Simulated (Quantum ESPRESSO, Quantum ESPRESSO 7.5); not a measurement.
# 1T-SnSSe, 1 layer: a series in the field along the normal

Wanted: a table for 1T-SnSSe, 1 layer against the field along the normal, and what can be fitted to it.

Main program and level: Quantum ESPRESSO 7.5; plane-wave DFT, PBE, PseudoDojo fully relativistic norm-conserving pseudopotentials (geometry by pw.x at PBE-D3(BJ), GBRV ultrasoft).

### Step 1. Set-up

The cell holds 3 atoms: 1 Se, 1 Sn and 1 S. Its edges and angles: a = 3.785 Å, b = 3.785 Å, c = 19.048 Å, α = 90.0°, β = 90.0°, γ = 120.0°. It derives from SnSSe. Vacuum lies along c.

Set-up: Cell and atoms are relaxed without a field with a D3(BJ) correction and then held. Sawtooth field with dipole correction, 17 Å of vacuum in the starting cell, Fermi-Dirac smearing of 0.002 Ry; bands along a path at each field. Spin-orbit coupling with fully relativistic files.

Members -0.1, 0.2 and -0.2 took the same steps and show in the table alone.

This sheet is a model structure: its symmetry is held, and its stability is not tested here.

### Step 2. Variable-cell relaxation of the reference

What the set-up leaves free in this member is relaxed.

The input, ref.relax.in:

```
&control
  prefix = 'ref.relax'
  outdir = './out'
  pseudo_dir = './pseudo'
  nstep = 80
  forc_conv_thr = 0.0004
  calculation = 'vc-relax'
  etot_conv_thr = 1e-06
/
&system
  ibrav = 0
  nat = 3
  ntyp = 3
  ecutwfc = 50
  ecutrho = 250
  vdw_corr = 'grimme-d3'
  dftd3_version = 4
  occupations = 'smearing'
  smearing = 'fd'
  degauss = 0.004
/
&electrons
  conv_thr = 1e-09
  mixing_beta = 0.4
  electron_maxstep = 120
  mixing_mode = 'plain'
/
&ions
/
&cell
  cell_dofree = '2Dxy'
  press_conv_thr = 0.3
/
ATOMIC_SPECIES
  Se  78.9710  se_pbe_v1.uspp.F.UPF
  Sn  118.7100  sn_pbe_v1.4.uspp.F.UPF
  S   32.0600  s_pbe_v1.4.uspp.F.UPF
CELL_PARAMETERS angstrom
  3.78500000000000 0.00000000000000 0.00000000000000
  -1.89250000000000 3.27790615332410 0.00000000000000
  0.00000000000000 0.00000000000000 19.04787102000359
ATOMIC_POSITIONS crystal
  Se  0.666666666700 0.333333333300 0.446244096838
  Sn  0.000000000000 0.000000000000 0.506799096805
  S   0.333333333300 0.666666666700 0.553755903162
K_POINTS automatic
  12 12 1 0 0 0
```

On the command line:

```
> OMP_NUM_THREADS=1 mpirun -n 4 pw.x -nk 4 -in ref.relax.in > ref.relax.out
```

Log:

```text
Program PWSCF v.7.5 starts
[citation notice left out]

     Parallel version (MPI & OpenMP), running on       4 processor cores
     Number of MPI processes:                 4
     Threads/MPI process:                     1

     MPI processes distributed on     1 nodes
[...]
Current dimensions of program PWSCF are:
     Max number of different atomic species (ntypx) = 10
     Max number of k-points (npk) =  40000
     Max angular momentum in pseudopotentials (lmaxx) =  4
     Message from routine setup:
     using ibrav=0 with symmetry is DISCOURAGED, use correct ibrav instead

     K-points division:     npool     =       4
     Subspace diagonalization in iterative solution of the eigenvalue problem:
     a serial algorithm will be used

     G-vector sticks info
     --------------------
     sticks:   dense  smooth     PW     G-vecs:    dense   smooth      PW
     Sum         871     703    199               106159    76177   11997

     Using Slab Decomposition

     bravais-lattice index     =            0
     lattice parameter (alat)  =       7.1526  a.u.
     unit-cell volume          =    1594.7971 (a.u.)^3
     number of atoms/cell      =            3
     number of atomic types    =            3
     number of electrons       =        26.00
     number of Kohn-Sham states=           17
     kinetic-energy cutoff     =      50.0000  Ry
     charge density cutoff     =     250.0000  Ry
     scf convergence threshold =      1.0E-09
     mixing beta               =       0.4000
     number of iterations used =            8  plain     mixing
     energy convergence thresh.=      1.0E-06
     force convergence thresh. =      4.0E-04
     press convergence thresh. =      3.0E-01
     Exchange-correlation=  SLA  PW   PBX  PBC
                           (   1   4   3   4   0   0   0)
     nstep                     =           80

     celldm(1)=   7.152613  celldm(2)=   0.000000  celldm(3)=   0.000000
     celldm(4)=   0.000000  celldm(5)=   0.000000  celldm(6)=   0.000000

     crystal axes: (cart. coord. in units of alat)
               a(1) = (   1.000000   0.000000   0.000000 )
               a(2) = (  -0.500000   0.866025   0.000000 )
               a(3) = (   0.000000   0.000000   5.032463 )

     reciprocal axes: (cart. coord. in units 2 pi/alat)
               b(1) = (  1.000000  0.577350 -0.000000 )
               b(2) = (  0.000000  1.154701  0.000000 )
               b(3) = (  0.000000 -0.000000  0.198710 )

     PseudoPot. # 1 for Se read from file:
     ./pseudo/se_pbe_v1.uspp.F.UPF
     Pseudo is Ultrasoft + core correction, Zval =  6.0
     Generated by new atomic code, or converted to UPF format
     Using radial grid of  877 points,  6 beta functions with:
                l(1) =   0
                l(2) =   0
                l(3) =   1
                l(4) =   1
                l(5) =   2
                l(6) =   2
     Q(r) pseudized with  8 coefficients,  rinner =    1.300   1.300   1.300
                                                       1.300   1.300

     PseudoPot. # 2 for Sn read from file:
     ./pseudo/sn_pbe_v1.4.uspp.F.UPF
     Pseudo is Ultrasoft + core correction, Zval = 14.0
     Generated by new atomic code, or converted to UPF format
     Using radial grid of  891 points,  6 beta functions with:
                l(1) =   0
                l(2) =   0
                l(3) =   1
                l(4) =   1
                l(5) =   2
                l(6) =   2
     Q(r) pseudized with  8 coefficients,  rinner =    1.350   1.350   1.350
                                                       1.350   1.350

     PseudoPot. # 3 for S  read from file:
     ./pseudo/s_pbe_v1.4.uspp.F.UPF
     Pseudo is Ultrasoft + core correction, Zval =  6.0
     Generated by new atomic code, or converted to UPF format
     Using radial grid of  907 points,  6 beta functions with:
                l(1) =   0
                l(2) =   0
                l(3) =   1
                l(4) =   1
                l(5) =   2
                l(6) =   2
     Q(r) pseudized with  8 coefficients,  rinner =    1.300   1.300   1.300
                                                       1.300   1.300

     atomic species   valence    mass     pseudopotential
     Se                6.00    78.97100     Se( 1.00)
     Sn               14.00   118.71000     Sn( 1.00)
     S                 6.00    32.06000     S ( 1.00)

      6 Sym. Ops. (no inversion) found

   Cartesian axes

     site n.     atom                  positions (alat units)
         1        Se     tau(   1) = (   0.5000000   0.2886751   2.2457067  )
         2        Sn     tau(   2) = (   0.0000000   0.0000000   2.5504475  )
         3        S      tau(   3) = (  -0.0000000   0.5773503   2.7867559  )

     --------------------------------------------
     DFT-D3 Dispersion Correction (3-body terms):
     --------------------------------------------
       Reference C6 values for interpolation:

         atom   Coordination number   C6
         S          0.000           268.01
         S          0.995           261.99
         S          1.990           251.62
         Se         0.000           427.35
         Se         0.990           427.57
         Se         1.981           421.05
         Sn         0.000          1255.14
         Sn         0.951          1084.09
         Sn         1.950          1010.83
         Sn         2.926           818.29
         Sn         3.912           672.20

       Values used:

         atom   Coordination number  R0_AB[au]  C6      C8
         Se         4.025            3.332    421.05  29958.36
         Sn         6.840            3.957    672.20  84369.06
         S          3.932            3.128    251.62  12327.25

         Molecular C6 ( Ry / a.u.^6 ) =      3878.57

     number of k points=    19  Fermi-Dirac smearing, width (Ry)=  0.0040
                       cart. coord. in units 2pi/alat
        k(    1) = (   0.0000000   0.0000000   0.0000000), wk =   0.0138889
        k(    2) = (   0.0000000   0.0962250   0.0000000), wk =   0.0833333
        k(    3) = (   0.0000000   0.1924501   0.0000000), wk =   0.0833333
        k(    4) = (   0.0000000   0.2886751   0.0000000), wk =   0.0833333
        k(    5) = (   0.0000000   0.3849002   0.0000000), wk =   0.0833333
        k(    6) = (   0.0000000   0.4811252   0.0000000), wk =   0.0833333
        k(    7) = (   0.0000000  -0.5773503   0.0000000), wk =   0.0416667
        k(    8) = (   0.0833333   0.1443376   0.0000000), wk =   0.0833333
        k(    9) = (   0.0833333   0.2405626   0.0000000), wk =   0.1666667
[...]
c_bands:  1 eigenvalues not converged
     ethr =  1.00E-06,  avg # of iterations = 17.9

     negative rho (up, down):  4.115E-04 0.000E+00

     total cpu time spent up to now is       73.4 secs

     total energy              =    -227.02403512 Ry
     estimated scf accuracy    <       0.00244936 Ry

[...]
iteration # 10     ecut=    50.00 Ry     beta= 0.40
[...]
negative rho (up, down):  3.826E-04 0.000E+00

[...]
End of self-consistent calculation

[...]
the Fermi energy is    -1.9545 ev

!    total energy              =    -227.02451830 Ry
     estimated scf accuracy    <          4.2E-11 Ry
     smearing contrib. (-TS)   =      -0.00000013 Ry
     internal energy E=F+TS    =    -227.02451818 Ry

     The total energy is F=E-TS. E is the sum of the following terms:
     one-electron contribution =    -783.73171975 Ry
     hartree contribution      =     398.14438005 Ry
     xc contribution           =     -81.34884963 Ry
     ewald contribution        =     239.96356466 Ry
     DFT-D3 Dispersion         =      -0.05189351 Ry

     convergence has been achieved in  10 iterations

     negative rho (up, down):  3.826E-04 0.000E+00

     Forces acting on atoms (cartesian axes, Ry/au):

     atom    1 type  1   force =     0.00000000    0.00000000   -0.07733322
     atom    2 type  2   force =     0.00000000    0.00000000   -0.01386912
     atom    3 type  3   force =     0.00000000    0.00000000    0.09120233

     Total force =     0.120377     Total SCF correction =     0.000016

     Computing stress (Cartesian axis) and pressure

     negative rho (up, down):  3.826E-04 0.000E+00
          total   stress  (Ry/bohr**3)                   (kbar)     P=       19.53
   0.00009143  -0.00000000   0.00000000           13.45       -0.00        0.00
  -0.00000000   0.00009143   0.00000000           -0.00       13.45        0.00
   0.00000000   0.00000000   0.00021537            0.00        0.00       31.68

     Energy error            =      5.5E-02 Ry
     Gradient error          =      9.1E-02 Ry/Bohr
     Cell gradient error     =      1.3E+01 kbar

     number of scf cycles    =   3
     number of bfgs steps    =   2

     enthalpy           old  =    -226.9691244393 Ry
     enthalpy           new  =    -227.0245183041 Ry

     CASE: enthalpy          _new < enthalpy          _old

     new trust radius        =       0.3198894882 bohr
     new conv_thr            =       0.0000000010 Ry

     new unit-cell volume =   1727.15237 a.u.^3 (   255.93758 Ang^3 )
     density =      1.49057 g/cm^3

CELL_PARAMETERS (angstrom)
   3.938932051  -0.000000000   0.000000000
  -1.969466025   3.411215220   0.000000000
   0.000000000   0.000000000  19.047871020

ATOMIC_POSITIONS (crystal)
Se               0.6666666667        0.3333333333        0.4271449875
Sn               0.0000000000        0.0000000000        0.5053155630
S                0.3333333333        0.6666666667        0.5743385463

[...]
NEW-OLD atomic charge density approx. for the potential
     New effective cutoffs (rho, wfc):  249.66   49.89

     negative rho (up, down):  5.185E-04 0.000E+00

     total cpu time spent up to now is       98.2 secs

     per-process dynamical memory:    99.5 Mb

[...]
!    total energy              =    -227.05667047 Ry
[...]
Total force =     0.033214     Total SCF correction =     0.000065
[...]
number of bfgs steps    =   3
[...]
new trust radius        =       0.0907284936 bohr
[...]
!    total energy              =    -227.05956154 Ry
[...]
Total force =     0.012757     Total SCF correction =     0.000034
[...]
number of bfgs steps    =   4
[...]
new trust radius        =       0.0742629282 bohr
[...]
!    total energy              =    -227.06202091 Ry
[...]
Total force =     0.002775     Total SCF correction =     0.000046
[...]
number of bfgs steps    =   5
[...]
new trust radius        =       0.0816892210 bohr
[...]
!    total energy              =    -227.06547760 Ry
[...]
Total force =     0.014212     Total SCF correction =     0.000043
[...]
number of bfgs steps    =   6
[...]
new trust radius        =       0.1225338315 bohr
[...]
!    total energy              =    -227.06943425 Ry
[...]
Total force =     0.021323     Total SCF correction =     0.000017
[...]
number of bfgs steps    =   7
[...]
new trust radius        =       0.1838007473 bohr
[...]
!    total energy              =    -227.07308036 Ry
[...]
Total force =     0.017891     Total SCF correction =     0.000041
[...]
number of bfgs steps    =   8
[...]
new trust radius        =       0.0347700863 bohr
[...]
!    total energy              =    -227.07383004 Ry
[...]
Total force =     0.005810     Total SCF correction =     0.000021
[...]
number of bfgs steps    =   9
[...]
new trust radius        =       0.0219513252 bohr
[...]
Self-consistent Calculation

     iteration #  1     ecut=    50.00 Ry     beta= 0.40
     Davidson diagonalization with overlap
     ethr =  1.00E-06,  avg # of iterations =  6.1

     Threshold (ethr) on eigenvalues was too large:
     Diagonalizing with lowered threshold

     Davidson diagonalization with overlap
     ethr =  7.81E-08,  avg # of iterations =  2.8

     negative rho (up, down):  2.576E-04 0.000E+00

     total cpu time spent up to now is      297.2 secs

     total energy              =    -227.07391336 Ry
     estimated scf accuracy    <       0.00001985 Ry

[...]
iteration #  8     ecut=    50.00 Ry     beta= 0.40
[...]
negative rho (up, down):  2.590E-04 0.000E+00

[...]
End of self-consistent calculation

          k = 0.0000 0.0000 0.0000 (  9417 PWs)   bands (ev):

   -23.2797 -23.2797 -23.2380 -23.2212 -23.2212 -15.7818 -14.2656  -7.6241
    -3.3591  -2.9815  -2.9815  -2.0150  -2.0150  -0.2740   1.3247   2.8157
     2.8157

          k =-0.0000 0.0978 0.0000 (  9440 PWs)   bands (ev):

   -23.2829 -23.2763 -23.2358 -23.2237 -23.2212 -15.7092 -14.2126  -7.6348
    -3.4879  -3.3169  -3.1326  -2.4837  -2.0341   0.0639   1.7581   2.6359
     2.9818

          k =-0.0000 0.1956 0.0000 (  9486 PWs)   bands (ev):

   -23.2925 -23.2673 -23.2324 -23.2268 -23.2208 -15.4960 -14.0654  -7.7103
    -4.4608  -3.4846  -3.3865  -3.1636  -2.1126   0.3208   2.0380   3.0789
     3.3675

          k =-0.0000 0.2934 0.0000 (  9494 PWs)   bands (ev):

   -23.3072 -23.2570 -23.2397 -23.2178 -23.2166 -15.1584 -13.8624  -7.9702
    -5.3745  -4.0774  -3.8804  -3.0674  -2.2417  -0.0531   2.2265   3.5685
     3.7244

          k =-0.0000 0.3911 0.0000 (  9532 PWs)   bands (ev):

   -23.3231 -23.2509 -23.2470 -23.2105 -23.2059 -14.7345 -13.6737  -8.4572
    -6.0529  -4.4636  -4.2171  -2.9628  -2.3753  -0.5974   2.2823   3.4893
     3.8946

          k =-0.0000 0.4889 0.0000 (  9542 PWs)   bands (ev):

   -23.3349 -23.2518 -23.2490 -23.2028 -23.1976 -14.3074 -13.5917  -8.9433
    -6.5058  -4.5312  -4.4378  -2.9310  -2.4718  -0.9959   2.2110   3.3980
     3.9269

[...]
the Fermi energy is    -1.5545 ev

!    total energy              =    -227.07391514 Ry
     estimated scf accuracy    <          3.8E-11 Ry
     smearing contrib. (-TS)   =      -0.00000168
[key lines of the parts left out:]
convergence has been achieved in   8 iterations
```

Elapsed: 6.2 min, on 4 MPI ranks of Arm Neoverse V1, shared host; peak memory 0.83 GiB.

Relaxation path:

```tsv
step	energy less that of the first step (eV)	largest force (eV/Å)	volume (Å³)
1	0.0000	5.1913	236.32
2	-1.2393	3.6654	243.91
3	-1.9930	2.3449	250.02
4	-2.4304	0.6466	255.94
5	-2.4698	0.2339	255.80
6	-2.5032	0.0515	253.57
7	-2.5503	0.2911	248.58
8	-2.6041	0.4244	241.20
9	-2.6537	0.3361	230.34
10	-2.6639	0.1158	228.31
11	-2.6651	0.0196	228.84
12	-2.6651	0.0086	228.90
13	-2.6529	0.0087	228.90
```

```tsv
cell as run	before	after	change
a (Å)	3.785	3.725	-1.6 %
b (Å)	3.785	3.725	-1.6 %
```

The atoms that moved most (Å, along periodic axes as changes of fractional coordinates times the final cell, across vacuum about the mean position):

```tsv
atom	dx	dy	dz	length
S3	0.000	0.000	0.542	0.542
Se1	0.000	0.000	-0.508	0.508
Sn2	0.000	0.000	-0.034	0.034
```

Final coordinates:

```
CELL_PARAMETERS angstrom
3.72505 0.00000 0.00000
-1.86252 3.22599 0.00000
0.00000 0.00000 19.04787
ATOMIC_POSITIONS crystal
Se 0.66667 0.33333 0.41958
Sn 0.00000 0.00000 0.50503
S 0.33333 0.66667 0.58219
```

 The last row is no step: it is a fresh SCF in the final cell with a new plane-wave basis, +12 meV from the row before, a sign that the cell is biased by the basis (Pulay stress).

Read from the output:

- free energy: -3089.4858 eV
- Fermi energy: -1.557 eV

[end of part 1 of 4]

[Logs are printed without paths, hosts, clocks, repeated set-up lines and the standing remarks that a program may print on its own settings, such as how far it seeks lower states.]

[Hosts, paths, dates, database ids (printed as entryN), source tags and the programs' standing remarks are cut or masked in the printed files.]

[Maps of the electrostatic potential energy from the unnamed code leave out the sawtooth potential of an applied field or a dipole correction, so their vacuum need not be flat; planar profiles and work functions include it.]
